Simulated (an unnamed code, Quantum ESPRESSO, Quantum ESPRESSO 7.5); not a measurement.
**Band edges of 1T-SbSI, 1 layer under strain**

Aim: band edges, gap and stiffness of 1T-SbSI, 1 layer under biaxial strain.

Main program and level: Quantum ESPRESSO 7.5; plane-wave DFT, PBE, GBRV ultrasoft pseudopotentials (geometry by the unnamed code with PAW datasets; geometry under PBE).

This is a report of a sequence of runs, with most program output left out.

## 1. Set-up

The cell holds 3 atoms: 1 I, 1 Sb and 1 S. Its edges and angles: a = 4.137 Å, b = 4.137 Å, c = 17.872 Å, α = 90.0°, β = 90.0°, γ = 120.0°. It derives from SbSI. Vacuum lies along c.

This sheet is a model structure: its symmetry is held, and its stability is not tested here.

## 2. Relaxation with the unnamed code

A relaxation in the unnamed code fixes the structure of this slab for the runs on it.

The input, input.yaml:

```yaml
crystal:
  lattice:
    - [4.137, 0.0, 0.0]
    - [-2.0685, 3.5827470955, 0.0]
    - [0.0, 0.0, 17.8719264494]
  atoms:
    - { symbol: I, position: [0.6666666667, 0.3333333333, 0.4196525775] }
    - { symbol: Sb, position: [0.0, 0.0, 0.5201511384] }
    - { symbol: S, position: [0.3333333333, 0.6666666667, 0.5803474225] }
kpoints:
  mp_grid: { grid: [6, 6, 1] }
hamiltonian:
  xc: pbe
scf:
  occupations: { method: fermi_dirac, width: 0.05 }
  convergence: { dr2_threshold: 1.0e-08 }
efield:
  axis: 3
  dipole_correction: true
  ramp_position: 0.97
  ramp_width: 0.04
relax:
  f_tol: 0.01
  cell: { fix: [c, alpha, beta] }
output:
  write_potential: true
  write_density: true
  volumetric_format: npy
```

On the command line:

```sh
dft run input.yaml --threads 4 --pin off --max-ram 8192MiB --backend cpu --events-out ev --progress --plain --runs-dir out
```

Wall time 7.2 s (4 threads of Arm Neoverse V2, shared host); peak memory 0.53 GiB; 26 s of CPU time.

The steps of the relaxation:

```csv
step,energy less that of the first step (eV),largest force component (eV/Å),pressure (GPa),volume (Å³)
1,0.0000,1.8911,2.18,264.89
2,-0.3601,0.5232,0.36,268.23
3,-0.4098,0.2143,-0.13,261.22
4,-0.4132,0.0325,-0.04,259.70
5,-0.4135,0.0058,-0.01,258.67
6*,-0.4132,0.0057,-0.01,258.67
```

Relaxation steps marked * repeat the geometry before them on a plane-wave basis chosen anew for their cell, so energy and pressure can jump there.

```csv
cell as run,before,after,change
a (Å),4.137,4.088,-1.2 %
b (Å),4.137,4.088,-1.2 %
```

The atoms that moved most (Å, along periodic axes as changes of fractional coordinates times the final cell, across vacuum about the mean position):

```csv
atom,dx,dy,dz,length
I1,0.000,0.000,-0.309,0.309
S3,0.000,0.000,0.271,0.271
Sb2,0.000,0.000,0.038,0.038
```

The relaxed structure:

```xyz
3
Lattice="4.0881 0.0000 0.0000 -2.0441 3.5404 0.0000 0.0000 0.0000 17.8719" Properties=species:S:1:pos:R:3
I     2.0441    1.1801    7.1907
Sb    0.0000    0.0000    9.3344
S     0.0000    2.3603   10.6430
```

This step gave:

```
free energy                                                      : -14900.2521 eV
Fermi energy                                                     : -0.6788 eV
gap by band count                                                : 1.602 eV
symmetry operations                                              : 6
dipole along the normal                                          : -0.03202 e·Å
vacuum level at the upper face over a Fermi level inside the gap : 5.307 eV
vacuum level at the lower face over a Fermi level inside the gap : 4.907 eV
```

## 3. Running the series

Under ESM bc1 levels count from the vacuum, or from the mean of the two vacuum levels where the sheet has a dipole, so band edges at unlike strains can be compared.

Level of this step: plane-wave DFT, PBE, GBRV ultrasoft pseudopotentials (Quantum ESPRESSO 7.5).

The input, run.py:

```python
import json
import numpy as np
from ase import Atoms
from ase.calculators.espresso import Espresso, EspressoProfile

profile = EspressoProfile(command='mpirun -n 4 pw.x -nk 4', pseudo_dir='../pseudo')
pseudopotentials = {'I': 'i_pbe_v1.uspp.F.UPF', 'S': 's_pbe_v1.4.uspp.F.UPF', 'Sb': 'sb_pbe_v1.4.uspp.F.UPF'}
system = {'ecutwfc': 40, 'ecutrho': 200, 'occupations': 'smearing', 'smearing': 'fd', 'degauss': 0.002}


def calculator(name, kpts, **extra):
    data = dict(control=dict(tprnfor=True, verbosity='high', disk_io='none'),
                system=system | extra,
                electrons=dict(conv_thr=1e-09, mixing_beta=0.4, mixing_mode='plain',
                               electron_maxstep=100))
    return Espresso(profile=profile, directory=name, pseudopotentials=pseudopotentials, kpts=kpts, input_data=data)


def centre(atoms):
    z = atoms.positions[:, 2]
    atoms.positions[:, 2] -= (z.max() + z.min()) / 2  # ESM wants the slab about z = 0
    return atoms

sheet = Atoms(
    ['I', 'Sb', 'S'],
    scaled_positions=[
        [0.6666666667, 0.3333333333, 0.4023437715],
        [0.0000000000, 0.0000000000, 0.5222938135],
        [0.3333333333, 0.6666666667, 0.5955135534]],
    cell=[
        [4.088120578333, 0.000000000000, 0.000000000000],
        [-2.044060289167, 3.540416274570, 0.000000000000],
        [0.000000000000, 0.000000000000, 17.871926449400]],
    pbc=True)

rows = []
for strain in [-0.03, -0.015, 0.0, 0.015, 0.03]:
    atoms = sheet.copy()
    atoms.set_cell(sheet.cell.array * [[1 + strain], [1 + strain], [1]], scale_atoms=True)
    atoms = centre(atoms)
    atoms.calc = calculator(f's{strain:+.3f}', (12, 12, 1), assume_isolated='esm', esm_bc='bc1', nbnd=18)
    energy = atoms.get_potential_energy()
    levels = np.array([atoms.calc.get_eigenvalues(kpt=i) for i in range(len(atoms.calc.get_ibz_k_points()))])
    top, bottom = levels[:, 13].max(), levels[:, 14].min()
    direct = (levels[:, 14] - levels[:, 13]).min()
    rows.append([strain, energy, top, bottom, direct])
    print(f'strain {strain:+.3f}: E = {energy:.5f} eV, valence top {top:.3f}, conduction bottom {bottom:.3f}, '
          f'gap {bottom - top:.3f}, least direct gap {direct:.3f} eV')

x, energy, top, bottom, direct = np.array(rows).T
area = np.linalg.norm(np.cross(*sheet.cell[:2]))
stiffness = np.polyfit(x, energy, 2)[0] / area * 16.0218  # C11 + C12, heights clamped
print(f'valence and conduction edges move by {np.polyfit(x, top, 1)[0]:.2f} and {np.polyfit(x, bottom, 1)[0]:.2f} eV per unit biaxial strain')
print(f'C11 + C12 with clamped heights: {stiffness:.1f} N/m')
json.dump(dict(rows=rows, stiffness=stiffness), open('result.json', 'w'))
```

On the command line:

```sh
OMP_NUM_THREADS=1 python run.py
```

This step gave:

- biaxial stiffness: 73.60 N/m

Band edge from the vacuum level against biaxial strain:

```csv
biaxial strain (%),valence top (eV),conduction bottom (eV)
-3.00,-5.72,-4.04
-1.50,-5.85,-4.21
0.00,-5.96,-4.37
1.50,-6.06,-4.52
3.00,-6.16,-4.66
```

Table of gap by biaxial strain:

```csv
biaxial strain (%),on the mesh (eV),least direct (eV)
-3.00,1.68,1.87
-1.50,1.64,1.86
0.00,1.60,1.85
1.50,1.55,1.82
3.00,1.50,1.79
```

Energy over the lowest against biaxial strain:

```csv
biaxial strain (%),energy over the lowest (meV)
-3.00,64.0
-1.50,15.2
0.00,0
1.50,14.5
3.00,55.6
```

## 4. The script: PBE, SG15 norm-conserving

Level of this step: plane-wave DFT, PBE, SG15 norm-conserving pseudopotentials (Quantum ESPRESSO 7.5).

run.py is the input of step 3 with these lines changed:

```diff
@@ -6,4 +6,4 @@
 profile = EspressoProfile(command='mpirun -n 4 pw.x -nk 4', pseudo_dir='../pseudo')
-pseudopotentials = {'I': 'i_pbe_v1.uspp.F.UPF', 'S': 's_pbe_v1.4.uspp.F.UPF', 'Sb': 'sb_pbe_v1.4.uspp.F.UPF'}
-system = {'ecutwfc': 40, 'ecutrho': 200, 'occupations': 'smearing', 'smearing': 'fd', 'degauss': 0.002}
+pseudopotentials = {'I': 'I_ONCV_PBE-1.2.upf', 'S': 'S_ONCV_PBE-1.2.upf', 'Sb': 'Sb_ONCV_PBE-1.2.upf'}
+system = {'ecutwfc': 60, 'ecutrho': 240, 'occupations': 'smearing', 'smearing': 'fd', 'degauss': 0.002}
 
@@ -40,7 +40,7 @@
     atoms = centre(atoms)
-    atoms.calc = calculator(f's{strain:+.3f}', (12, 12, 1), assume_isolated='esm', esm_bc='bc1', nbnd=18)
+    atoms.calc = calculator(f's{strain:+.3f}', (12, 12, 1), assume_isolated='esm', esm_bc='bc1', nbnd=23)
     energy = atoms.get_potential_energy()
     levels = np.array([atoms.calc.get_eigenvalues(kpt=i) for i in range(len(atoms.calc.get_ibz_k_points()))])
-    top, bottom = levels[:, 13].max(), levels[:, 14].min()
-    direct = (levels[:, 14] - levels[:, 13]).min()
+    top, bottom = levels[:, 18].max(), levels[:, 19].min()
+    direct = (levels[:, 19] - levels[:, 18]).min()
     rows.append([strain, energy, top, bottom, direct])
```

On the command line:

```sh
OMP_NUM_THREADS=1 python run.py
```

Numbers from this step:

| Item | Value |
| --- | --- |
| biaxial stiffness | 73.80 N/m |

Table of band edge from the vacuum level by biaxial strain:

```csv
biaxial strain (%),valence top (eV),conduction bottom (eV)
-3.00,-5.73,-4.05
-1.50,-5.85,-4.22
0.00,-5.97,-4.38
1.50,-6.07,-4.53
3.00,-6.16,-4.67
```

Table of gap by biaxial strain:

```csv
biaxial strain (%),on the mesh (eV),least direct (eV)
-3.00,1.68,1.87
-1.50,1.64,1.86
0.00,1.59,1.85
1.50,1.54,1.82
3.00,1.49,1.79
```

Table of energy over the lowest by biaxial strain:

```csv
biaxial strain (%),energy over the lowest (meV)
-3.00,65.4
-1.50,15.9
0.00,0
1.50,14.0
3.00,54.6
```

## 5. A check by hand

Under equal strain ε in the plane, E = A (C11 + C12) ε². From the points at ±1.5 %: d²E/dε² = (15.22 + 14.52 − 2 × 0.00) meV / 0.015² = 132 eV, and 132/(2 × 14.474 Å²) × 16.02 = 73 N/m.

## 6. Summary of results

* C11 + C12, heights clamped, PBE, GBRV ultrasoft: 74 N/m
* gap on the mesh at zero strain, PBE, GBRV ultrasoft: 1.60 eV
* valence top below the mean of the two vacuum levels at zero strain, PBE, GBRV ultrasoft: 5.96 eV
* shift of the valence top per unit biaxial strain, PBE, GBRV ultrasoft: -7.3 eV
* shift of the conduction bottom per unit biaxial strain, PBE, GBRV ultrasoft: -10.3 eV
* C11 + C12, heights clamped, PBE, SG15 norm-conserving: 74 N/m
* gap on the mesh at zero strain, PBE, SG15 norm-conserving: 1.59 eV
* valence top below the mean of the two vacuum levels at zero strain, PBE, SG15 norm-conserving: 5.97 eV
* shift of the valence top per unit biaxial strain, PBE, SG15 norm-conserving: -7.3 eV
* shift of the conduction bottom per unit biaxial strain, PBE, SG15 norm-conserving: -10.4 eV

The sheet's biaxial stiffness comes to 74 N/m and its gap at zero strain to 1.60 eV (PBE, GBRV ultrasoft). From −3 % to +3 % the gap on the mesh goes from 1.68 to 1.50 eV; it is indirect at every strain. Heights are clamped under strain, which makes a sheet with several atomic planes too stiff. Semilocal gaps are too small. The sheet carries a dipole, so the two faces have unlike vacuum levels and the zero lies between them. Spin-orbit coupling is left out; depending on the atoms that carry the levels of interest, it can split and shift them by tens to hundreds of meV.

[Logs are printed without paths, hosts, clocks, repeated set-up lines and the standing remarks that a program may print on its own settings, such as how far it seeks lower states.]

[Hosts, paths, dates, database ids (printed as entryN), source tags and the programs' standing remarks are cut or masked in the printed files.]

[Maps of the electrostatic potential energy from the unnamed code leave out the sawtooth potential of an applied field or a dipole correction, so their vacuum need not be flat; planar profiles and work functions include it.]
